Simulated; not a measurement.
```xyz
4
Lattice="10.840 0.000 0.000 0.000 9.657 0.000 0.000 0.000 2.576" Properties=species:S:1:pos:R:3 subject="The perfect Al wire along [110], 4 atoms a period" method="DFT PBE, plane waves, PAW; relaxation of a wire's period; PAW set soft_1 (and 1 further level or step)" program="unnamed code" settings_of_one_run="cutoff 420 eV, 1×1×29 k-mesh, Fermi-Dirac occupations, smearing width 0.05 eV, PAW set soft 1" cost="2 runs, 14 s in all on 4 threads of Intel Xeon Platinum 8375C at 2.90GHz (Ice Lake), shared host (the runs of this entry)" notes="Values taken over the cell’s volume include its vacuum." cell_length_pbe="2.576 Å" ballistic_conductance_by_band_crossings_a_lower_bound_pbe="6 G₀"
Al    3.349    4.828    0.000
Al    7.491    4.828    0.000
Al    5.420    3.425    1.288
Al    5.420    6.231    1.288
```

[Logs are printed without paths, hosts, clocks, repeated set-up lines and the standing remarks that a program may print on its own settings, such as how far it seeks lower states.]

[Hosts, paths, dates, database ids (printed as entryN), source tags and the programs' standing remarks are cut or masked in the printed files.]
